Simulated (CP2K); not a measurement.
Consider piperidine at its PBE geometry (Å).

```xyz
17

C     0.2678   -1.1632    0.5687
C    -1.1538   -0.8944    0.0331
C    -1.2908    0.5714   -0.4603
N    -0.3579    1.5044    0.1835
C     1.0487    1.1473   -0.0939
C     1.3000   -0.3765   -0.2453
H     0.3341   -0.8549    1.6251
H     0.4871   -2.2397    0.5536
H    -1.3799   -1.5840   -0.7956
H    -1.8939   -1.1025    0.8202
H    -1.0988    0.6249   -1.5435
H    -2.3160    0.9386   -0.3122
H    -0.5182    1.4964    1.1921
H     1.6590    1.5548    0.7247
H     1.3672    1.6686   -1.0119
H     1.2201   -0.6690   -1.3043
H     2.3255   -0.6222    0.0660
```

Method: CP2K XAS_TDP, all-electron GAPW, PBEh(45%), aug-cc-pVDZ, TDA, no relativity.

Question: Where do the N K-edge lines lie, and how strong are they?

Leading lines: N4 397.62 eV. The leading line of an atom is its first one with 35 % of the strongest within 2.5 eV of its lowest line over the strength cut. 

The first six lines of each atom computed with a strength over 0.0015:

| atom | energy (eV) | states | strength, one atom |
| --- | --- | --- | --- |
| N4 (bonded to 2 C and H) | 397.62 | 1 | 0.0120 |
|  | 399.10 | 1 | 0.0034 |
|  | 399.33 | 1 | 0.0017 |
|  | 399.65 | 1 | 0.0066 |
|  | 399.71 | 1 | 0.0044 |
|  | 400.34 | 1 | 0.0106 |

Lines are vertical, at one geometry, with no vibrational structure. Without a correction of the core level, line positions, and the gaps between valence and Rydberg lines, follow the share of exact exchange. At this level such K lines come out 3 to 6 eV under measured ones. These values hold no scalar relativity, about 0.2 eV for N 1s. Rydberg lines, and the discretised continuum above threshold, depend on the basis and the box.

Cost of the run (CP2K, core-level spectrum, PBEh(45%), all-electron, C5H11N, 17 atoms, basis aug-cc-pVDZ): 1.7 min of wall time on 2 threads of Intel Xeon 6975P-C (Granite Rapids), shared host.

[Banner, clock and machine lines of the logs are left out without a mark of their own.]

[Logs are printed without paths, hosts, clocks, repeated set-up lines and the standing remarks that a program may print on its own settings, such as how far it seeks lower states.]

[Hosts, paths, dates, database ids (printed as entryN), source tags and the programs' standing remarks are cut or masked in the printed files.]
